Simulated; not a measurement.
# Angle-resolved view of ZrS2 on MoTe2, part 4 of 4

Wanted: the spectral function of ZrS2 on MoTe2 in each sheet's zone.

DFT, PBE, plane-wave PAW, default files, scalar-relativistic (the session's first sound run).

So far, work function, upper face (eV): step 2 (relaxation, PBE) 5.43; step 3 (bands by sheet, PBE) 5.43; step 4 (with spin–orbit coupling, PBE spin-orbit) 5.42; step 5 (density and potential on the grid, PBE) 5.43.

## (6) Other settings

This step: DFT, PBE, plane-wave PAW, default files, scalar-relativistic; changed: crystal.symmetry = {"detect": false}, scf.algorithm = "density_mixing".

Some settings are changed to see whether the read-outs move.

Input file input.yaml:

```yaml
crystal:
  lattice:
    - [3.5951159275, 0.0, 0.0]
    - [-1.7975579638, 3.1134617228, 0.0]
    - [0.0, 0.0, 23.6456139903]
  atoms:
    - { symbol: S, position: [0.3333333333, 0.6666666667, 0.7014913692] }
    - { symbol: Zr, position: [0.0, 0.0, 0.6388302742] }
    - { symbol: S, position: [0.6666666667, 0.3333333333, 0.5758799083] }
    - { symbol: Te, position: [0.3333333333, 0.6666666667, 0.4506433527] }
    - { symbol: Mo, position: [0.0, 0.0, 0.3754098647] }
    - { symbol: Te, position: [0.3333333333, 0.6666666667, 0.299888396] }
  symmetry: { detect: false }
kpoints:
  mp_grid: { grid: [12, 12, 1] }
scf:
  occupations: { method: fermi_dirac, width: 0.02 }
  n_extra_bands: 9
  algorithm: density_mixing
hamiltonian:
  xc: pbe
  pseudopotentials: { kind: paw }
output:
  forces: true
  write_potential: true
  volumetric_format: []
  dos:
    projected: true
    de: 0.05
    e_range: [-30, 12]
    method: { smearing: { sigma: 0.12, scheme: gaussian } }
efield:
  axis: 3
  dipole_correction: true
```

Started as:

```bash
dft run input.yaml --threads 4 --pin off --max-ram 12288MiB --backend cpu --events-out ev --progress --plain --runs-dir out
```

Numbers of over 12 decimals in the logs are rounded to 6 here.

What it wrote:

```text
[...]
Crystal: 6 atoms, lattice volume = 264.671 Å³
Basis set: ecut = 420 eV, 5095 PW (Γ), exchange–correlation on 50×50×320 points (8 copies of the dense FFT grid, shifted against one another)
Bands: 44, of which v1, the nominal top of the filled ones, is band 35 counted from 1 (34 counted from 0)
Symmetry: 1 space group operations
k-points: 74 of 144 (time reversal used)
[...]
SCF iter   1: F=—  HF=-24909.333494 eV  |F-HF|=—  |Δ(HF+E_count)|=         —  Δρ=3.23e-3  dr2=3.45e-1  ethr=1.77e-3  p=-0.088 e·Å  D=-6.04e-2 V/Å  ΔV_dip=1.43 eV  dr2_dipole=1.90e-1  V_vac-E_F(+/−)=5.75/4.33 eV  ⟨swp⟩=10.8  Hψ=15771  notcnv=0  defer=2
[...]
SCF iter  12: F=-24909.282037 eV  HF=-24909.282037 eV  |F-HF|=1.01e-7  |Δ(HF+E_count)|=   2.01e-7  Δρ=1.87e-6  dr2=8.35e-8  ethr=1.43e-10  p=-0.031 e·Å  D=-2.12e-2 V/Å  ΔV_dip=0.50 eV  dr2_dipole=3.91e-8  V_vac-E_F(+/−)=5.43/4.93 eV  ⟨swp⟩=18.2  Hψ=26286  notcnv=0
SCF 1 converged in 12 iterations: F = -24909.282037 eV  dr2 = 8.35e-8
[...]
SCF converged after 12 iterations
Free energy (F): -24909.282037 eV
[...]
Internal energy: -24909.280940 eV  (E = F + TS)
E sigma→0 (E₀):  -24909.281489 eV
Entropy (-TS):   -0.001097 eV (-0.183 meV/atom)
Fermi energy:    3.142626 eV
Dipole field:    D = -0.021459 V/Å  (p = -0.031388 e·Å, saw-weighted, corrected)
Work function:   Φ+ = 5.4316 eV   Φ− = 4.9241 eV
[...]
--- Forces (eV/Å), atoms counted from 1 ---
  atom   1  S      0.00000004     0.00000007     0.10103538
  atom   2  Zr    -0.00000002    -0.00000000     0.11177562
  atom   3  S      0.00000003    -0.00000001    -0.00212189
  atom   4  Te    -0.00000000     0.00000002    -0.01971139
  atom   5  Mo    -0.00000001     0.00000003    -0.06113479
  atom   6  Te     0.00000003    -0.00000001    -0.12984131
  max |Σ_I F_I| component: 1.63e-6 eV/Å
--- Band table (eV; the first three rows and the last of 74) ---
  k-point 0: bands = [... 31 lower, 2.1634, 2.2009, 2.2009, 3.0555, 3.9048, 3.9048, 4.7584, 6.0627, ... 5 higher]
  k-point 1: bands = [... 31 lower, 1.9607, 2.0721, 2.4617, 3.0214, 3.9591, 4.1596, 4.8571, 5.7232, ... 5 higher]
  k-point 2: bands = [... 31 lower, 1.6936, 1.7729, 2.5002, 2.8335, 3.8509, 4.6528, 4.9622, 5.1889, ... 5 higher]
  k-point 73: bands = [... 31 lower, 1.2595, 1.7944, 2.4671, 2.7030, 3.1643, 4.4419, 4.8210, 5.8026, ... 5 higher]
```

Wall time 30 s (4 threads of Arm Neoverse V2, shared host); peak memory 1 GiB; 2 min of CPU time.

This step gave:

* smearing term TS: 0.001097 eV
* symmetry operations: 1

Maxima picked by a test of local sharpness, so broad peaks and shoulders can be missing; peaks within 0.45 eV of a curve's cut are left out. Valence peaks, by row:

```csv
photon energy (eV),binding energy (eV),height (% of the maximum within 13 eV),main shell,its share (%)
21.2,3.35,100,Zr 4d,59.93
21.2,2.25,53.91,S 3p,57.67
60,27.75,122.5,Zr 4p,96.66
60,12.4,100,S 3s,96.49
60,3.3,91.87,S 3p,88.79
60,2.2,80.02,S 3p,95.83
1487,27.75,498,Zr 4p,99.57
1487,12.45,100,S 3s,90.4
1487,10.6,20.98,Te 5s,84.5
1487,4.2,44.42,S 3p,38.11
1487,3.3,61.55,S 3p,36.97
1487,2.3,44.72,S 3p,43.52
5415,27.75,516.9,Zr 4p,99.71
5415,12.4,100,S 3s,89.26
5415,10.6,64.5,Te 5s,94.72
5415,4.35,38.46,Te 5p,58.23
5415,3.2,49.15,Te 5p,51.15
5415,1.3,39.53,Te 5p,70.17
9252,27.75,461.2,Zr 4p,99.7
9252,12.4,100,S 3s,85.8
9252,10.6,99.23,Te 5s,96.55
9252,4.4,39.74,Te 5p,67.61
9252,3.15,50.22,Te 5p,60.04
9252,1.3,42.48,Te 5p,77.55
```

Spectra as before, but with a recipe of its own (widths, and in some runs the light), which changes peak heights and what is resolved: Gaussian 0.6 eV, Lorentzian 0.1 eV plus 0 times the binding energy, unpolarised light, analyser at 54.7°, emission 75° from the normal, Fermi edge at 77 K; some photon energies differ too.

The work function move by 0.00 eV at most against the base run, and the converged energy is the same to the last digits.

## (7) Outcome

```json
{
 "least gap of the main run, on its meshes and path": "under 0.05 eV or none",
 "work function, upper face": "5.43 eV",
 "strongest listed peak within 13 eV of the zero, at 1486.7 eV": "12.4 eV binding, mostly S 3s",
 "strongest listed peak within 13 eV of the zero, at 21.2 eV": "3.3 eV binding, led by Zr 4d",
 "Zr 4d centre of the filled part": "-4.78 eV (2.8 states an atom)"
}
```

What this shows: ZrS2 on MoTe2 has no clear gap on its mesh. At 21.2 eV the valence spectrum has its highest listed peaks within 10.8 eV at 0.6 eV (Mo 4d), 1.4 eV (mixed, Mo 4d leading), 2.2 eV (mixed, S 3p leading), 3.3 eV (mixed, Zr 4d leading) and 4.2 eV (mixed, S 3p leading). At 1486.7 eV the valence spectrum has its highest listed peaks within 13 eV at 1.4 eV (mixed, Te 5p leading), 2.3 eV (mixed, Te 5p leading), 3.2 eV (mixed, Te 5p leading), 4.3 eV (mixed, Te 5p leading) and 12.4 eV (S 3s), and the deeper Zr 4p line at 27.8 eV is higher still (without the spin–orbit splitting that a measurement shows). The shell named is the one with most of the intensity, cross sections included, not always the one with most states there. In the main run, from 1486.7 eV towards hard X-rays the Te 5s share grows by 18 points, as its cross section falls more slowly with photon energy than those of the shells it gains on. With spin-orbit coupling on, the work function stays within 0.02 eV. The run has no spin polarisation and ends without a clear gap; magnetic or distorted states weren't searched for. Small or evenly spaced maxima in the DOS and spectra can be ripples of the k-mesh or the slab's few quantum-well levels. Each sheet is strained by 0.96 % to share the cell, which shifts its band edges from those of the free sheet.

[Logs are printed without paths, hosts, clocks, repeated set-up lines and the standing remarks that a program may print on its own settings, such as how far it seeks lower states.]

[Hosts, paths, dates, database ids (printed as entryN), source tags and the programs' standing remarks are cut or masked in the printed files.]

[Maps of the electrostatic potential energy from the program leave out the sawtooth potential of an applied field or a dipole correction, so their vacuum need not be flat; work functions include it.]
